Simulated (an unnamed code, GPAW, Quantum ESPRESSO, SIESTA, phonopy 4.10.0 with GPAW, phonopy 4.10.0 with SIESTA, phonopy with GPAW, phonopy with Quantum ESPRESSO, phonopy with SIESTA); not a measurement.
# KTi (Pm-3m): frozen phonons in the unit cell, part 2 of 2

Wanted: relaxed cell and Γ modes of KTi (Pm-3m), from more than one program.

Quantum ESPRESSO 7.5; DFT PBEsol, scalar-relativistic, plane waves, PseudoDojo norm-conserving pseudopotentials (first level; the others are named where they enter).

So far, highest optical zone-centre mode (no LO-TO term) (cm⁻¹): step 5 (force constants by phonopy, Quantum ESPRESSO PBEsol (own …) 165.

The structure was built from a prototype and need not be the compound's stable phase.

**7. From forces to phonons, GPAW LDA**

Level of this step: DFT LDA, scalar-relativistic, plane waves, GPAW PAW setups (phonopy 4.10.0 with GPAW).

Input file phonons.py:

```python
import numpy as np
import phonopy

ph = phonopy.load('phonopy_disp.yaml', produce_fc=False, is_nac=False)
f = np.load('forces.npy')
ph.forces = f - f.mean(axis=1, keepdims=True)
ph.produce_force_constants()
ph.symmetrize_force_constants()
ph.run_qpoints([[0, 0, 0]])
print('THz', np.round(ph.qpoints.frequencies[0], 3))
ph.set_irreps([0, 0, 0], degeneracy_tolerance=0.05)
ph.show_irreps()
```

Started as:

```sh
> python phonons.py
```

The log of the run:

```text
THz [0.    0.    0.    4.793 4.793 4.793]

-------------------------------
  Irreducible representations
-------------------------------
q-point: [0. 0. 0.]
Point group: m-3m
Point group at q-point: m-3m

Original rotation matrices:

     1         2         3         4         5         6
 --------  --------  --------  --------  --------  --------
  1  0  0  -1  0  0   0 -1  0   0  1  0  -1  0  0   1  0  0
  0  1  0   0 -1  0   1  0  0  -1  0  0   0 -1  0   0  1  0
  0  0  1   0  0 -1   0  0  1   0  0 -1   0  0  1   0  0 -1

     7         8         9        10        11        12
 --------  --------  --------  --------  --------  --------
  0  1  0   0 -1  0   1  0  0  -1  0  0   0 -1  0   0  1  0
 -1  0  0   1  0  0   0 -1  0   0  1  0  -1  0  0   1  0  0
  0  0  1   0  0 -1   0  0 -1   0  0  1   0  0 -1   0  0  1

    13        14        15        16        17        18
 --------  --------  --------  --------  --------  --------
 -1  0  0   1  0  0   0  1  0   0 -1  0   0  0  1   0  0 -1
  0  1  0   0 -1  0   1  0  0  -1  0  0   1  0  0  -1  0  0
  0  0 -1   0  0  1   0  0 -1   0  0  1   0  1  0   0 -1  0

    19        20        21        22        23        24
 --------  --------  --------  --------  --------  --------
  0  0  1   0  0 -1   0  0  1   0  0 -1   0  0  1   0  0 -1
  0 -1  0   0  1  0  -1  0  0   1  0  0   0  1  0   0 -1  0
  1  0  0  -1  0  0   0 -1  0   0  1  0  -1  0  0   1  0  0

    25        26        27        28        29        30
 --------  --------  --------  --------  --------  --------
  0  0 -1   0  0  1   0  0 -1   0  0  1   0  0 -1   0  0  1
  1  0  0  -1  0  0   0 -1  0   0  1  0  -1  0  0   1  0  0
  0 -1  0   0  1  0  -1  0  0   1  0  0   0  1  0   0 -1  0

    31        32        33        34        35        36
 --------  --------  --------  --------  --------  --------
  0  0 -1   0  0  1   0  1  0   0 -1  0   1  0  0  -1  0  0
[...]
37        38        39        40        41        42
 --------  --------  --------  --------  --------  --------
[...]
43        44        45        46        47        48
 --------  --------  --------  --------  --------  --------
[...]
Transformation matrix:

 1.000  0.000  0.000
 0.000  1.000  0.000
 0.000  0.000  1.000

Rotation matrices after transformation matrix:

     E         i        C4        S4       C4^2       sgh
 --------  --------  --------  --------  --------  --------
[...]
C4        S4       C4^2       sgh       C2        sgd
 --------  --------  --------  --------  --------  --------
[...]
C4^2       sgh       C2        sgd       C3        S6
 --------  --------  --------  --------  --------  --------
[...]
C2        sgd       C3        S6        C4        S4
 --------  --------  --------  --------  --------  --------
[...]
C3        S6        C2        sgd       C3        S6
 --------  --------  --------  --------  --------  --------
[...]
C4        S4        C3        S6        C4        S4
 --------  --------  --------  --------  --------  --------
[...]
0  1  0   0 -1  0   0  0  1   0  0 -1   0  0  1   0  0 -1
  1  0  0  -1  0  0   1  0  0  -1  0  0   0 -1  0   0  1  0

    C3        S6        C2        sgd       C3        S6
 --------  --------  --------  --------  --------  --------
  0 -1  0   0  1  0  -1  0  0   1  0  0   0 -1  0   0  1  0
  0  0  1   0  0 -1   0  0  1   0  0 -1   0  0 -1   0  0  1
 -1  0  0   1  0  0   0  1  0   0 -1  0   1  0  0  -1  0  0

    C2        sgd       C3        S6        C4        S4
 --------  --------  --------  --------  --------  --------
 -1  0  0   1  0  0   0  1  0   0 -1  0   1  0  0  -1  0  0
  0  0 -1   0  0  1   0  0 -1   0  0  1   0  0 -1   0  0  1
  0 -1  0   0  1  0  -1  0  0   1  0  0   0  1  0   0 -1  0

Character table:

  1 (  -0.000): T1u
    ( 3,   0.0) ( 3, 180.0) ( 1,   0.0) ( 1, 180.0) ( 1, 180.0) ( 1,   0.0)
    ( 1,   0.0) ( 1, 180.0) ( 1, 180.0) ( 1,   0.0) ( 1, 180.0) ( 1,   0.0)
    ( 1, 180.0) ( 1,   0.0) ( 1, 180.0) ( 1,   0.0) ( 0,   0.0) ( 0,   0.0)
    ( 1, 180.0) ( 1,   0.0) ( 0,   0.0) ( 0,   0.0) ( 1,   0.0) ( 1, 180.0)
    ( 0,   0.0) ( 0,   0.0) ( 1, 180.0) ( 1,   0.0) ( 0,   0.0) ( 0,   0.0)
    ( 1,   0.0) ( 1, 180.0) ( 0,   0.0) ( 0,   0.0) ( 1,   0.0) ( 1, 180.0)
    ( 0,   0.0) ( 0,   0.0) ( 1, 180.0) ( 1,   0.0) ( 0,   0.0) ( 0,   0.0)
    ( 1, 180.0) ( 1,   0.0) ( 0,   0.0) ( 0,   0.0) ( 1,   0.0) ( 1, 180.0)

  4 (   4.793): T1u
    ( 3,   0.0) ( 3, 180.0) ( 1,   0.0) ( 1, 180.0) ( 1, 180.0) ( 1,   0.0)
    ( 1,   0.0) ( 1, 180.0) ( 1, 180.0) ( 1,   0.0) ( 1, 180.0) ( 1,   0.0)
    ( 1, 180.0) ( 1,   0.0) ( 1, 180.0) ( 1,   0.0) ( 0,   0.0) ( 0,   0.0)
    ( 1, 180.0) ( 1,   0.0) ( 0,   0.0) ( 0,   0.0) ( 1,   0.0) ( 1, 180.0)
    ( 0,   0.0) ( 0,   0.0) ( 1, 180.0) ( 1,   0.0) ( 0,   0.0) ( 0,   0.0)
    ( 1,   0.0) ( 1, 180.0) ( 0,   0.0) ( 0,   0.0) ( 1,   0.0) ( 1, 180.0)
    ( 0,   0.0) ( 0,   0.0) ( 1, 180.0) ( 1,   0.0) ( 0,   0.0) ( 0,   0.0)
    ( 1, 180.0) ( 1,   0.0) ( 0,   0.0) ( 0,   0.0) ( 1,   0.0) ( 1, 180.0)
```

Numbers from this step:

```yaml
highest_optical_zone_centre_mode_no_lo_to_term: 159.9 cm⁻¹
lowest_optical_zone_centre_mode: 159.9 cm⁻¹
```

No LO-TO term; unit eigenvectors of the mass-weighted matrix. The modes at Γ (shares of kinetic energy by element, %):

```csv
mode,frequency (cm⁻¹),symmetry,K %,Ti %
1,0.0,T1u,45,55
2,0.0,T1u,45,55
3,0.0,T1u,45,55
4,159.9,T1u,55,45
5,159.9,T1u,55,45
6,159.9,T1u,55,45
```

The highest optical mode goes from 165 cm⁻¹ in the first level to 160 cm⁻¹ in the same cell, which was relaxed with PBEsol and not with LDA.

**8. Side by side: Quantum ESPRESSO PBEsol PseudoDojo 76 (own cell) and GPAW LDA 600**

Both runs label their modes, so like is set beside like.

Worked out from the results:

- root-mean-square difference: 5.09 cm⁻¹
- largest difference: 5.09 cm⁻¹

Optical modes, paired by symmetry label. Frequencies side by side, by row:

```csv
q (reciprocal lattice),mode,Quantum ESPRESSO PBEsol PseudoDojo 76 (own cell) (cm⁻¹),GPAW LDA 600 (cm⁻¹)
0 0 0,4,165,159.9
0 0 0,5,165,159.9
0 0 0,6,165,159.9
```

The largest difference on the solved modes is 5.1 cm⁻¹, 3.1 % of the first level's highest frequency, on a mode that goes from 165 to 160 cm⁻¹.

**9. Displaced cells, SIESTA PBEsol TZP**

Strictly confined atomic orbitals (TZP) keep the basis small; forces then carry an error of the basis and a ripple from the real-space grid.

This step: DFT PBEsol, numerical atomic orbitals (TZP), PseudoDojo norm-conserving pseudopotentials converted to PSML (SIESTA 5.4.2).

Input file forces.py:

```python
import os
import numpy as np
from ase.io import read, write
from ase.units import Rydberg
from ase.calculators.siesta import Siesta
from ase.calculators.siesta.parameters import Species
from glob import glob

def calculator(label):
    return Siesta(label='siesta', directory=label, command='mpirun -n 4 siesta < PREFIX.fdf > PREFIX.out', xc='PBEsol', basis_set='TZP',
                  energy_shift=0.005 * Rydberg, mesh_cutoff=800 * Rydberg, spin='non-polarized', pseudo_path=os.path.abspath('pseudo'), symlink_pseudos=True,
                  species=[Species(symbol=e, basis_set='TZP', pseudopotential=e + '.psml') for e in ['K', 'Ti']],
                  fdf_arguments={'kgrid.MonkhorstPack': ['12 0 0 0.0', '0 12 0 0.0', '0 0 12 0.0'], 'SCF.DM.Tolerance': 1e-6, 'MaxSCFIterations': 200, 'SCF.MustConverge': True,
                                 'ElectronicTemperature': '0.1 eV', 'SCF.Mixer.Weight': 0.2, 'SCF.Mixer.History': 8, 'Diag.ParallelOverK': True,
                                 'Grid.CellSampling': ['0.5 0.5 0.0', '0.5 0.0 0.5', '0.0 0.5 0.5']})

forces = []
for name in sorted(glob('POSCAR-*')):
    atoms = read(name, format='vasp')
    atoms.calc = calculator(name.replace('POSCAR', 'disp'))
    forces.append(atoms.get_forces())
    print(name, 'energy', round(atoms.get_potential_energy(), 6), 'eV  largest force', round(float(abs(forces[-1]).max()), 5), 'eV/A', flush=True)
np.save('forces.npy', np.array(forces))
```

Input file POSCAR:

```
K  Ti
 1.0000000000000000
     3.9243340000000018    0.0000000000000000    0.0000000000000000
     0.0000000000000000    3.9243340000000018    0.0000000000000000
     0.0000000000000000    0.0000000000000000    3.9243340000000018
 K   Ti 
   1   1
Direct
  0.0000000000000000  0.0000000000000000  0.0000000000000000
  0.5000000000000000  0.5000000000000000  0.5000000000000000
```

Input file displace.py:

```python
import phonopy
from phonopy.interface.calculator import read_crystal_structure, write_supercells_with_displacements

cell, info = read_crystal_structure('POSCAR', interface_mode='vasp')
ph = phonopy.Phonopy(cell, supercell_matrix=[1, 1, 1], primitive_matrix='P')
ph.generate_displacements(distance=0.02)
write_supercells_with_displacements('vasp', ph.supercell, ph.supercells_with_displacements)
ph.save('phonopy_disp.yaml')
print(len(ph.supercells_with_displacements), 'displaced supercells of', len(ph.supercell), 'atoms')
```

Started as:

```sh
> python displace.py
> python forces.py
```

The log of the run:

```text
POSCAR-001 energy -2425.102135 eV  largest force 0.05505 eV/A
POSCAR-002 energy -2425.102122 eV  largest force 0.05505 eV/A
```

Numbers from this step:

- net force left over, by displaced cell: 5.00e-5, 2.90e-4 eV/Å

The largest force component is 0.055 eV/Å.

**10. Force constants by phonopy, SIESTA PBEsol TZP**

phonons.py is that of step 7.

Started as:

```sh
> python phonons.py
```

The log of the run:

```text
THz [-0.     0.     0.     5.586  5.586  5.586]

-------------------------------
  Irreducible representations
-------------------------------
q-point: [0. 0. 0.]
Point group: m-3m
Point group at q-point: m-3m

Original rotation matrices:

     1         2         3         4         5         6
 --------  --------  --------  --------  --------  --------
  1  0  0  -1  0  0   0 -1  0   0  1  0  -1  0  0   1  0  0
  0  1  0   0 -1  0   1  0  0  -1  0  0   0 -1  0   0  1  0
  0  0  1   0  0 -1   0  0  1   0  0 -1   0  0  1   0  0 -1

     7         8         9        10        11        12
 --------  --------  --------  --------  --------  --------
[...]
13        14        15        16        17        18
 --------  --------  --------  --------  --------  --------
[...]
37        38        39        40        41        42
[...]
43        44        45        46        47        48
[...]
Transformation matrix:

 1.000  0.000  0.000
 0.000  1.000  0.000
 0.000  0.000  1.000

[...]
C4        S4       C4^2       sgh       C2        sgd
[...]
C4^2       sgh       C2        sgd       C3        S6
[...]
C2        sgd       C3        S6        C4        S4
[...]
C3        S6        C2        sgd       C3        S6
[...]
C4        S4        C3        S6        C4        S4
[...]
C3        S6        C2        sgd       C3        S6
 --------  --------  --------  --------  --------  --------
[...]
C2        sgd       C3        S6        C4        S4
 --------  --------  --------  --------  --------  --------
[...]
0  0 -1   0  0  1   0  0 -1   0  0  1   0  0 -1   0  0  1
  0 -1  0   0  1  0  -1  0  0   1  0  0   0  1  0   0 -1  0

Character table:

  1 (  -0.000): T1u
    ( 3,   0.0) ( 3, 180.0) ( 1,   0.0) ( 1, 180.0) ( 1, 180.0) ( 1,   0.0)
    ( 1,   0.0) ( 1, 180.0) ( 1, 180.0) ( 1,   0.0) ( 1, 180.0) ( 1,   0.0)
    ( 1, 180.0) ( 1,   0.0) ( 1, 180.0) ( 1,   0.0) ( 0,   0.0) ( 0,   0.0)
[...]
4 (   5.586): T1u
[...]
( 0,   0.0) ( 0,   0.0) ( 1, 180.0) ( 1,   0.0) ( 0,   0.0) ( 0,   0.0)
    ( 1, 180.0) ( 1,   0.0) ( 0,   0.0) ( 0,   0.0) ( 1,   0.0) ( 1, 180.0)
```

Worked out from the results:

```yaml
highest_optical_zone_centre_mode_no_lo_to_term: 186.3 cm⁻¹
lowest_optical_zone_centre_mode: 186.3 cm⁻¹
```

No LO-TO term; unit eigenvectors of the mass-weighted matrix. Modes at Γ, with each element's share of the kinetic energy:

```csv
mode,frequency (cm⁻¹),symmetry,K %,Ti %
1,0.0,T1u,45,55
2,0.0,T1u,45,55
3,0.0,T1u,45,55
4,186.3,T1u,55,45
5,186.3,T1u,55,45
6,186.3,T1u,55,45
```

The highest optical mode goes from 165 cm⁻¹ in the first level to 186 cm⁻¹ in the same cell.

**11. Side by side: Quantum ESPRESSO PBEsol PseudoDojo 76 (own cell) and SIESTA PBEsol TZP**

Worked out from the results:

* root-mean-square difference: 21.37 cm⁻¹
* largest difference: 21.37 cm⁻¹

Optical modes, paired by symmetry label. Frequencies side by side, by row:

```csv
q (reciprocal lattice),mode,Quantum ESPRESSO PBEsol PseudoDojo 76 (own cell) (cm⁻¹),SIESTA PBEsol TZP (cm⁻¹)
0 0 0,4,165,186.3
0 0 0,5,165,186.3
0 0 0,6,165,186.3
```

The largest difference on the solved modes is 21.4 cm⁻¹, 13 % of the first level's highest frequency, on a mode that goes from 165 to 186 cm⁻¹. With one functional a miss of this size is no scatter between programs: it points to the atomic-orbital basis or the pseudopotentials of the second run.

**12. The ladder**

Results are set side by side.

Optical modes at the zone centre, no LO-TO term. Levels:

```csv
level,volume (Å³/atom),highest (cm⁻¹),median (cm⁻¹),lowest optical (cm⁻¹),imaginary modes
Quantum ESPRESSO PBEsol PseudoDojo 76 (own cell),30.22,165,165,165,0
GPAW LDA 600,30.22,159.9,159.9,159.9,0
SIESTA PBEsol TZP,30.22,186.3,186.3,186.3,0
```

The highest mode spans 159.9 to 186.3 cm⁻¹ over the rows.

**13. What came out**

```
space group after relaxation                                                      : Pm-3m
highest and lowest optical mode, Quantum ESPRESSO PBEsol PseudoDojo 76 (own cell) : 165 and 165 cm⁻¹
highest and lowest optical mode, GPAW LDA 600                                     : 160 and 160 cm⁻¹
highest and lowest optical mode, SIESTA PBEsol TZP                                : 186 and 186 cm⁻¹
highest optical zone-centre mode (no LO-TO term) (first level)                    : 165.0 cm⁻¹
```

In words: With Quantum ESPRESSO PBEsol the optical modes of KTi at the zone centre lie at 165 cm⁻¹, so it is stable at Γ. In the first level's cell, GPAW LDA 600 misses Quantum ESPRESSO PBEsol PseudoDojo 76 by 3.1 %, and SIESTA PBEsol TZP, the farthest, misses it by 13 % of its highest frequency (root mean square). GPAW LDA 600 and SIESTA PBEsol TZP stand 16 % apart by the same measure. The levels ran on unlike k meshes (10×10×10 and 12×12×12), which enters the differences in a metal. No row of the table has an imaginary mode at the zone centre; other wavevectors were not solved. These are harmonic frequencies at zero temperature: anharmonic shifts and linewidths and thermal expansion are left out. In a metal the frequencies hang on the k mesh and the smearing, most of all near Kohn anomalies. The runs are without spin polarisation, although the cell has an odd electron count or an open d or f shell, so a magnetic state was not tested. The unnamed code's run uses PAW files made for PBE under another functional. The structure is a hypothetical one, built on a prototype. The electrons are smeared by 0.1 eV in the forces, which acts like an electron temperature; in a metal or semimetal, modes can move by several per cent with it and with the k mesh.

[Host names and launcher messages were left out of these logs when they were recorded.]

[Logs are printed without paths, hosts, clocks, repeated set-up lines and the standing remarks that a program may print on its own settings, such as how far it seeks lower states.]

[Hosts, paths, dates, database ids (printed as entryN), source tags and the programs' standing remarks are cut or masked in the printed files.]
